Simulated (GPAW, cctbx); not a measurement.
# What do these deviations say about the bonding?

ScAg, Pm-3m (no. 221), a = 3.4377 Å, b = 3.4377 Å, c = 3.4377 Å, α = 90.00°, β = 90.00°, γ = 90.00°.

| atom | mult. | x | y | z |
| --- | --- | --- | --- | --- |
| Ag1 | 1 | 1/2 | 1/2 | 1/2 |
| Sc1 | 1 | 0 | 0 | 0 |

The structure was built from the caesium chloride structure type, with a starting volume within about 10 % of a database entry's, and then relaxed; it need not be the stable form.

Absolute values of the static structure factors of the conventional cell from DFT (PBE, GPAW) against free spherical atoms, in electrons:

```
hkl  d (Å)  free atoms  crystal
010  3.438       24.60    24.54
011  2.431       52.68    52.40
111  1.985       21.36    21.16
020  1.719       45.51    45.38
021  1.537       19.28    19.25
121  1.403       40.74    40.77
022  1.215       37.31    37.36
122  1.146       16.72    16.75
030  1.146       16.72    16.80
031  1.087       34.75    34.76
```

**Question.** Which way does charge move, and which reflections show it best?

Project each element's phase sum on the total phase. At low angle |F| should rise if density moves to atoms that scatter in phase and fall if it moves to atoms that scatter against it.

| hkl | Ag in phase | Sc in phase | change (e) | (%) |
| --- | --- | --- | --- | --- |
| 010 | +1.0 | -1.0 | -0.06 | -0.2 |
| 011 | +1.0 | +1.0 | -0.27 | -0.5 |
| 111 | +1.0 | -1.0 | -0.20 | -0.9 |
| 020 | +1.0 | +1.0 | -0.14 | -0.3 |
| 021 | +1.0 | -1.0 | -0.03 | -0.2 |
| 121 | +1.0 | +1.0 | +0.03 | +0.1 |
| 022 | +1.0 | +1.0 | +0.04 | +0.1 |
| 122 | +1.0 | -1.0 | +0.03 | +0.2 |

Low-angle reflections that set elements apart and change by more than 0.05 e: 010 and 111. The real-space density gives Voronoi charges Ag -0.06, Sc +0.06 e. The rule read on the reflections points the other way from these charges in every case, so the two measures disagree on the direction. The reflections see the density near the nuclei and the atoms' change of size and shape; Voronoi cells count what crosses the midplanes.

Measured cost of the runs behind these results (ScAg), all on 1 thread of Intel Xeon at 2.80GHz (Skylake/Cascade Lake), shared host:

| program | run | level | atoms | k-mesh | cutoff | wall time |
| --- | --- | --- | --- | --- | --- | --- |
| GPAW | relaxation | PBE | 2 | 6×6×6 | 570 eV | 48 s |
| GPAW | SCF and density | PBE | 2 | 7×7×7 | 450 eV | 25 s |
| cctbx | structure factors | – | – | – | – | 0.62 s |

Each time is that of one step. Some steps read the files of earlier runs, which need not all be listed here.

[Outputs are excerpts: Python notices, other lines and further rows are left out; steps that failed or that the build refused (PBEsol, TPSS) are not shown.]

[Logs are printed without paths, hosts, clocks, repeated set-up lines and the standing remarks that a program may print on its own settings, such as how far it seeks lower states.]
